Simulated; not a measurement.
# Calculated records

```xyz
7
Lattice="3.650 0.000 0.000 -1.825 3.161 0.000 0.000 0.000 27.846" Properties=species:S:1:pos:R:3 subject="TiSi2As4 monolayer in a perpendicular field" method="plane-wave DFT, PBE-D3(BJ), built-in PAW (set soft_1); PAW set soft_1 (and 1 further level or step)" program="unnamed code" settings_of_one_run="cutoff 420 eV, 18×18×1 k-mesh, smearing width 0.02585 eV, 1 layers, stack TiSi2As4 monolayer, PAW set soft 1" cost="4 runs, 3.6 min in all on 4 threads of Arm Neoverse V1, shared host (the runs of this entry)" notes="The program’s warnings: xc potential rough in thin density. The main runs have no spin polarisation; a magnetic state could lie lower and would change these results. Spin-orbit coupling is left out. The outer anions sit over the metal atoms, one of several polytypes of such layers and not the lowest for every compound." gap_without_field="none" work_function_upper_face="5.03 eV" equivalent_conductor_thickness_atoms_held="12.0 Å"
As    0.000    0.000    9.000
Si    0.000    2.107   10.100
As    0.000    2.107   12.440
Ti    0.000    0.000   13.923
As    0.000    2.107   15.407
Si    0.000    2.107   17.746
As    0.000    0.000   18.846
```

[Logs are printed without paths, hosts, clocks, repeated set-up lines and the standing remarks that a program may print on its own settings, such as how far it seeks lower states.]

[Hosts, paths, dates, database ids (printed as entryN), source tags and the programs' standing remarks are cut or masked in the printed files.]

[Maps of the electrostatic potential energy from the program leave out the sawtooth potential of an applied field or a dipole correction, so their vacuum need not be flat; planar profiles and work functions include it.]
